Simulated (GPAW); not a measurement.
# 1T-BiSeBr monolayer in an electric field

Wanted: the out-of-plane polarisability of 1T-BiSeBr monolayer.

Calculated with GPAW 26.7.0; GPAW, PAW setups; layer in a repeated cell with vacuum, relaxation of atoms and in-plane cell, in the first sound run; inputs show where later runs differ.

Report form: the programs' logs are mostly left out.

### Step 1. The structure

The cell holds 3 atoms: 1 Br, 1 Bi and 1 Se. Cell: a = 4.220 Å, b = 4.220 Å, c = 21.005 Å, α = 90.0°, β = 90.0°, γ = 120.0°. Vacuum lies along c.

### Step 2. Relaxation

Forces are removed first; all later runs use this geometry.

run.py reads:

```python
import json
import numpy as np
from ase import Atoms
from ase.filters import FrechetCellFilter
from ase.optimize import BFGS
from gpaw import GPAW, PW

slab = Atoms(
    ['Br', 'Bi', 'Se'],
    positions=[
        [2.11000, 1.21821, 9.00000],
        [0.00000, 0.00000, 10.56632],
        [-0.00000, 2.43642, 12.00513]],
    cell=[[4.22, 0.0, 0.0], [-2.11, 3.65463, 0.0], [0.0, 0.0, 21.0051]],
    pbc=[True, True, True])

slab.calc = GPAW(mode=PW(600), xc='PBE', kpts={'size': (9, 9, 1), 'gamma': True},
                 occupations={'name': 'fermi-dirac', 'width': 0.05}, nbands='160%',
                 convergence={'density': 1e-05}, maxiter=200,
                 symmetry={'tolerance': 1e-3}, txt='slab.txt')
result = {}
# The in-plane cell is free; stress needs a cell that repeats along all three vectors
path = []
opt = BFGS(FrechetCellFilter(slab, mask=[1, 1, 0, 0, 0, 1]), maxstep=0.2)
opt.attach(lambda: path.append((slab.get_potential_energy(), slab.positions.tolist(), slab.get_forces().tolist())))
result['relaxed'] = bool(opt.run(fmax=0.02, steps=45))
result['path'] = path
result['cell'] = slab.cell.tolist()
print('in-plane lattice', slab.cell.cellpar().round(4)[[0, 1, 5]])
energy = slab.get_potential_energy()
fermi = slab.calc.get_fermi_level()
v = slab.calc.get_electrostatic_potential().mean((0, 1)) - fermi
n = slab.calc.get_pseudo_density().mean((0, 1))
L = slab.cell[2, 2]
z = np.arange(len(v)) * L / len(v)
low, high = slab.positions[:, 2].min(), slab.positions[:, 2].max()
below, above = np.interp([low - 6.8, high + 6.8], z, v)
slopes = [np.interp(x, z, np.gradient(v, z)) for x in (low - 6.8, high + 6.8)]
eps = np.array([[slab.calc.get_eigenvalues(k, s) for k in range(len(slab.calc.get_ibz_k_points()))]
                for s in range(slab.calc.get_number_of_spins())]) - fermi
top, bottom = eps[eps < 0].max(), eps[eps > 0].min()
dipole = slab.get_dipole_moment()[2]
print(f'energy {energy:.4f} eV, Fermi level {fermi:.4f} eV, dipole {dipole:.5f} e A')
print(f'potential 6.8 A off the faces, from the Fermi level: lower {below:.4f} eV, upper {above:.4f} eV')
print(f'slope of the potential there: lower {slopes[0]:.5f}, upper {slopes[1]:.5f} eV/A')
print(f'nearest levels on the mesh: {top:.4f} and {bottom:.4f} eV')
print('magnetic moment', round(slab.get_magnetic_moment(), 3))
result.update(energy=energy, fermi=fermi, dipole=dipole, below=below, above=above, slopes=slopes, edges=[top, bottom],
              z=z.tolist(), v=v.tolist(), n=n.tolist(), positions=slab.positions.tolist(),
              forces=slab.get_forces(apply_constraint=False).tolist(), moments=slab.get_magnetic_moments().tolist())
json.dump(result, open('result.json', 'w'))
```

Started as:

```sh
$ OMP_NUM_THREADS=1 OPENBLAS_NUM_THREADS=1 python run.py
```

Wall time 7.1 min (1 thread of Arm Neoverse V2, shared host); peak memory 0.45 GiB.

Numbers from this step:

| Quantity | Value |
| --- | --- |
| dipole along the normal | 0.04162 e·Å |
| levels nearest the Fermi level on the mesh | -0.8327, 0.7244 eV from the Fermi level |

Table of electrostatic potential energy of an electron (without an applied field's), less the Fermi level, planar mean by z:

z (Å), electrostatic potential energy of an electron (without an applied field's), less the Fermi level, planar mean (eV) and a bar from the least value:
```
      0.0        5.6 ##############################
      0.5        5.6 ##############################
      1.0        5.6 ##############################
      1.5        5.6 ##############################
      2.0        5.6 ##############################
      2.5        5.6 ##############################
      3.0        5.6 ##############################
      3.5        5.6 ##############################
      4.0        5.7 ##############################
      4.5        5.7 ##############################
      5.0        5.7 ##############################
      5.5        5.7 ##############################
      6.0        5.7 ##############################
      6.5        5.7 ##############################
      7.0        5.6 ##############################
      7.5        5.0 #############################
      8.0        2.1 ########################
      8.5       -6.3 ###########
      9.0       -6.3 ###########
      9.5       -0.6 ####################
     10.0       -4.1 ###############
     10.5      -13.6 
     11.0      -10.4 #####
     11.5       -4.3 ##############
     12.0      -10.0 ######
     12.5       -6.4 ###########
     13.0        2.2 #########################
     13.5        4.6 ############################
     14.0        5.2 #############################
     14.5        5.4 #############################
     15.0        5.4 ##############################
     15.5        5.4 ##############################
     16.0        5.4 ##############################
     16.5        5.4 ##############################
     17.0        5.5 ##############################
     17.5        5.5 ##############################
     18.0        5.5 ##############################
     18.5        5.5 ##############################
     19.0        5.5 ##############################
     19.5        5.5 ##############################
     20.0        5.5 ##############################
     20.5        5.5 ##############################
```

Table of pseudo valence density, planar mean by z:

| z (Å) | pseudo valence density, planar mean (e/Å³) |
| --- | --- |
| 5.5 | 7.5e-5 |
| 6.0 | 3.6e-4 |
| 6.5 | 0.00175 |
| 7.0 | 0.00847 |
| 7.5 | 0.0425 |
| 8.0 | 0.170 |
| 8.5 | 0.264 |
| 9.0 | 0.282 |
| 9.5 | 0.234 |
| 10.0 | 0.278 |
| 10.5 | 0.871 |
| 11.0 | 0.591 |
| 11.5 | 0.320 |
| 12.0 | 0.231 |
| 12.5 | 0.231 |
| 13.0 | 0.138 |
| 13.5 | 0.0361 |
| 14.0 | 0.00809 |
| 14.5 | 0.00185 |
| 15.0 | 4.3e-4 |
| 15.5 | 9.8e-5 |
| 16.0 | 2.2e-5 |

The relaxation lowered the energy of the cell by 0.289 eV (energies extrapolated to zero smearing; the optimiser's log prints free energies). The largest force left on a free atom is 0.020 eV/Å.

### Step 3. Plane waves, PBE

With the geometry fixed, the planar mean of the potential gives the vacuum level on each side.

This step: GPAW, PAW setups; slab in vacuum (GPAW 26.7.0).

The cell differs from the one that the last finished run ended in (c 21.005 → 21.466 Å).

Edit run.py of step 2 so:

```diff
@@ -3,4 +3,2 @@
 from ase import Atoms
-from ase.filters import FrechetCellFilter
-from ase.optimize import BFGS
 from gpaw import GPAW, PW
@@ -10,21 +8,14 @@
     positions=[
-        [2.11000, 1.21821, 9.00000],
-        [0.00000, 0.00000, 10.56632],
-        [-0.00000, 2.43642, 12.00513]],
-    cell=[[4.22, 0.0, 0.0], [-2.11, 3.65463, 0.0], [0.0, 0.0, 21.0051]],
-    pbc=[True, True, True])
+        [2.09169, 1.20764, 9.00000],
+        [0.00000, -0.00000, 10.91660],
+        [0.00000, 2.41528, 12.46638]],
+    cell=[[4.18339, -0.0, 0.0], [-2.09169, 3.62292, 0.0], [0.0, 0.0, 21.4664]],
+    pbc=[True, True, False])
 
-slab.calc = GPAW(mode=PW(600), xc='PBE', kpts={'size': (9, 9, 1), 'gamma': True},
+slab.calc = GPAW(mode=PW(400), xc='PBE', kpts={'size': (9, 9, 1), 'gamma': True},
                  occupations={'name': 'fermi-dirac', 'width': 0.05}, nbands='160%',
                  convergence={'density': 1e-05}, maxiter=200,
+                 poissonsolver={'dipolelayer': 'xy'},
                  symmetry={'tolerance': 1e-3}, txt='slab.txt')
 result = {}
-# The in-plane cell is free; stress needs a cell that repeats along all three vectors
-path = []
-opt = BFGS(FrechetCellFilter(slab, mask=[1, 1, 0, 0, 0, 1]), maxstep=0.2)
-opt.attach(lambda: path.append((slab.get_potential_energy(), slab.positions.tolist(), slab.get_forces().tolist())))
-result['relaxed'] = bool(opt.run(fmax=0.02, steps=45))
-result['path'] = path
-result['cell'] = slab.cell.tolist()
-print('in-plane lattice', slab.cell.cellpar().round(4)[[0, 1, 5]])
 energy = slab.get_potential_energy()
```

Elapsed: 23 s, on 1 thread; peak memory 0.23 GiB.

Numbers from this step:

- dipole along the normal: 0.03118 e·Å
- levels nearest the Fermi level on the mesh: -0.8340, 0.7265 eV from the Fermi level
- upper work function: 5.373 eV
- lower work function: 5.744 eV
- upper ionisation energy: 6.207 eV

Electrostatic potential energy of an electron (without an applied field's), less the Fermi level, planar mean against z:

z (Å), electrostatic potential energy of an electron (without an applied field's), less the Fermi level, planar mean (eV) and a bar from the least value:
```
        0        5.6 ##############################
        1        5.7 ##############################
        2        5.7 ##############################
        3        5.7 ##############################
        4        5.7 ##############################
        5        5.7 ##############################
        6        5.7 ##############################
        7        5.7 ##############################
        8        4.2 ############################
        9       -8.7 ########
       10       -1.0 ####################
       11      -14.2 
       12       -5.7 #############
       13       -1.4 ###################
       14        5.0 #############################
       15        5.4 #############################
       16        5.4 #############################
       17        5.4 #############################
       18        5.4 #############################
       19        5.4 #############################
       20        5.4 #############################
       21        5.4 #############################
```

Pseudo valence density, planar mean against z:

z (Å), pseudo valence density, planar mean (e/Å³) and a bar from the least value:
```
     0.00      0.000 
     0.64      0.000 
     1.07      0.000 
     1.72      0.000 
     2.36      0.000 
     2.79      0.000 
     3.43      0.000 
     4.08      0.000 
     4.51      0.000 
     5.15      0.000 
     5.80      0.000 
     6.23      0.000 
     6.87      0.002 
     7.51      0.018 #
     7.94      0.071 ##
     8.59      0.261 ########
     9.23      0.280 #########
     9.66      0.253 ########
    10.30      0.289 #########
    10.95      0.972 ##############################
    11.59      0.336 ##########
    12.02      0.319 ##########
    12.67      0.204 ######
    13.31      0.125 ####
    13.74      0.039 #
    14.38      0.006 
    15.03      0.001 
    15.46      0.000 
    16.10      0.000 
    16.74      0.000 
    17.17      0.000 
    17.82      0.000 
    18.46      0.000 
    18.89      0.000 
    19.53      0.000 
    20.18      0.000 
    20.61      0.000 
    21.25      0.000
```

The layer is gapped, so the Fermi level lies somewhere inside the gap, set by smearing and numerics, and these work functions are no property of the material; the band edges below the vacuum level are. The potential is flat to 1.2e-5 eV/Å where it is read, so the vacuum is wide enough.

### Step 4. Field on

A uniform field along the normal polarises the slab; the atoms stay fixed, so this is the electronic response alone.

Edit run.py of step 3 so:

```diff
@@ -4,2 +4,3 @@
 from gpaw import GPAW, PW
+from gpaw.external import ConstantElectricField
 
@@ -18,2 +19,3 @@
                  poissonsolver={'dipolelayer': 'xy'},
+                 external=ConstantElectricField(-0.2, [0, 0, 1]),
                  symmetry={'tolerance': 1e-3}, txt='slab.txt')
```

It took 68 s on 1 thread; peak memory 0.35 GiB.

Numbers from this step:

| Quantity | Value |
| --- | --- |
| dipole along the normal | -0.05688 e·Å |
| levels nearest the Fermi level on the mesh | -0.8405, 0.7336 eV from the Fermi level |
| potential below the slab, the applied field's own ramp left out | 5.243 eV from the Fermi level |
| potential above the slab, the applied field's own ramp left out | 5.922 eV from the Fermi level |

The electrostatic potential energy of an electron (without an applied field's), less the Fermi level, planar mean by z:

| z (Å) | electrostatic potential energy of an electron (without an applied field's), less the Fermi level, planar mean (eV) |
| --- | --- |
| 0 | 5.58 |
| 1 | 5.24 |
| 2 | 5.24 |
| 3 | 5.24 |
| 4 | 5.24 |
| 5 | 5.24 |
| 6 | 5.24 |
| 7 | 5.18 |
| 8 | 3.73 |
| 9 | -8.97 |
| 10 | -1.15 |
| 11 | -14.2 |
| 12 | -5.41 |
| 13 | -0.983 |
| 14 | 5.52 |
| 15 | 5.90 |
| 16 | 5.92 |
| 17 | 5.92 |
| 18 | 5.92 |
| 19 | 5.92 |
| 20 | 5.92 |
| 21 | 5.92 |

Force by atom:

```
atom  x (eV/Å)  y (eV/Å)  z (eV/Å)    size
 Br1    0.0000    0.0000    0.0567  0.0567
 Bi2    0.0000    0.0000   -0.0922  0.0922
 Se3    0.0000    0.0000    0.0363  0.0363
```

The dipole is now -0.0569 e Å, against 0.031 in the run without a field.

### Step 5. In a field

Edit run.py of step 4 so:

```diff
@@ -19,3 +19,3 @@
                  poissonsolver={'dipolelayer': 'xy'},
-                 external=ConstantElectricField(-0.2, [0, 0, 1]),
+                 external=ConstantElectricField(-0.1, [0, 0, 1]),
                  symmetry={'tolerance': 1e-3}, txt='slab.txt')
```

Wall time 68 s (1 thread); peak memory 0.35 GiB.

This step gave:

```
dipole along the normal                                         : -0.01289 e·Å
levels nearest the Fermi level on the mesh                      : -0.8374, 0.7300 eV from the Fermi level
potential below the slab, the applied field's own ramp left out : 5.493 eV from the Fermi level
potential above the slab, the applied field's own ramp left out : 5.647 eV from the Fermi level
```

The electrostatic potential energy of an electron (without an applied field's), less the Fermi level, planar mean by z:

```csv
z (Å),"electrostatic potential energy of an electron (without an applied field's), less the Fermi level, planar mean (eV)"
0.0,5.57
0.5,5.49
1.0,5.49
1.5,5.49
2.0,5.49
2.5,5.49
3.0,5.49
3.5,5.49
4.0,5.49
4.5,5.49
5.0,5.49
5.5,5.49
6.0,5.49
6.5,5.48
7.0,5.43
7.5,5.19
8.0,3.96
8.5,-1.33
9.0,-8.81
9.5,-2.92
10.0,-1.09
10.5,-8.60
11.0,-14.2
11.5,-6.34
12.0,-5.53
12.5,-11.0
13.0,-1.20
13.5,3.97
14.0,5.26
14.5,5.56
15.0,5.63
15.5,5.64
16.0,5.65
16.5,5.65
17.0,5.65
17.5,5.65
18.0,5.65
18.5,5.65
19.0,5.65
19.5,5.65
20.0,5.65
20.5,5.65
21.0,5.65
```

Force by atom:

```
atom  x (eV/Å)  y (eV/Å)  z (eV/Å)    size
 Br1    0.0000    0.0000    0.0356  0.0356
 Bi2    0.0000    0.0000   -0.0599  0.0599
 Se3    0.0000    0.0000    0.0252  0.0252
```

The dipole is now -0.0129 e Å, against 0.031 in the run without a field.

### Step 6. In a field

Edit run.py of step 5 so:

```diff
@@ -19,3 +19,3 @@
                  poissonsolver={'dipolelayer': 'xy'},
-                 external=ConstantElectricField(-0.1, [0, 0, 1]),
+                 external=ConstantElectricField(-0.05, [0, 0, 1]),
                  symmetry={'tolerance': 1e-3}, txt='slab.txt')
```

Run time: 64 s. Hardware: 1 thread; peak memory 0.35 GiB.

The electrostatic potential energy of an electron (without an applied field's), less the Fermi level, planar mean by z:

```
z (Å)  electrostatic potential energy of an electron (without an applied field's), less the Fermi level, planar mean (eV)
    0                                                                                                                5.56
    1                                                                                                                5.62
    2                                                                                                                5.62
    3                                                                                                                5.62
    4                                                                                                                5.62
    5                                                                                                                5.62
    6                                                                                                                5.62
    7                                                                                                                5.56
    8                                                                                                                4.07
    9                                                                                                               -8.73
   10                                                                                                               -1.05
   11                                                                                                               -14.2
   12                                                                                                               -5.60
   13                                                                                                               -1.30
   14                                                                                                                5.13
   15                                                                                                                5.49
   16                                                                                                                5.51
   17                                                                                                                5.51
   18                                                                                                                5.51
   19                                                                                                                5.51
   20                                                                                                                5.51
   21                                                                                                                5.51
```

### Step 7. In a field

Edit run.py of step 6 so:

```diff
@@ -19,3 +19,3 @@
                  poissonsolver={'dipolelayer': 'xy'},
-                 external=ConstantElectricField(-0.05, [0, 0, 1]),
+                 external=ConstantElectricField(0.05, [0, 0, 1]),
                  symmetry={'tolerance': 1e-3}, txt='slab.txt')
```

The job ended after 64 s (1 thread; peak memory 0.35 GiB).

Table of electrostatic potential energy of an electron (without an applied field's), less the Fermi level, planar mean by z:

| z (Å) | electrostatic potential energy of an electron (without an applied field's), less the Fermi level, planar mean (eV) |
| --- | --- |
| 0 | 5.55 |
| 1 | 5.87 |
| 2 | 5.87 |
| 3 | 5.87 |
| 4 | 5.87 |
| 5 | 5.87 |
| 6 | 5.87 |
| 7 | 5.80 |
| 8 | 4.30 |
| 9 | -8.57 |
| 10 | -0.987 |
| 11 | -14.2 |
| 12 | -5.72 |
| 13 | -1.52 |
| 14 | 4.87 |
| 15 | 5.22 |
| 16 | 5.24 |
| 17 | 5.24 |
| 18 | 5.24 |
| 19 | 5.24 |
| 20 | 5.24 |
| 21 | 5.24 |

### Step 8. In a field

Edit run.py of step 7 so:

```diff
@@ -19,3 +19,3 @@
                  poissonsolver={'dipolelayer': 'xy'},
-                 external=ConstantElectricField(0.05, [0, 0, 1]),
+                 external=ConstantElectricField(0.1, [0, 0, 1]),
                  symmetry={'tolerance': 1e-3}, txt='slab.txt')
```

Wall time 64 s (1 thread); peak memory 0.36 GiB.

The dipole is now 0.0750 e Å, against 0.031 in the run without a field.

(Continued in part 2 of 2.)

[Logs are printed without paths, hosts, clocks, repeated set-up lines and the standing remarks that a program may print on its own settings, such as how far it seeks lower states.]

[Hosts, paths, dates, database ids (printed as entryN), source tags and the programs' standing remarks are cut or masked in the printed files.]
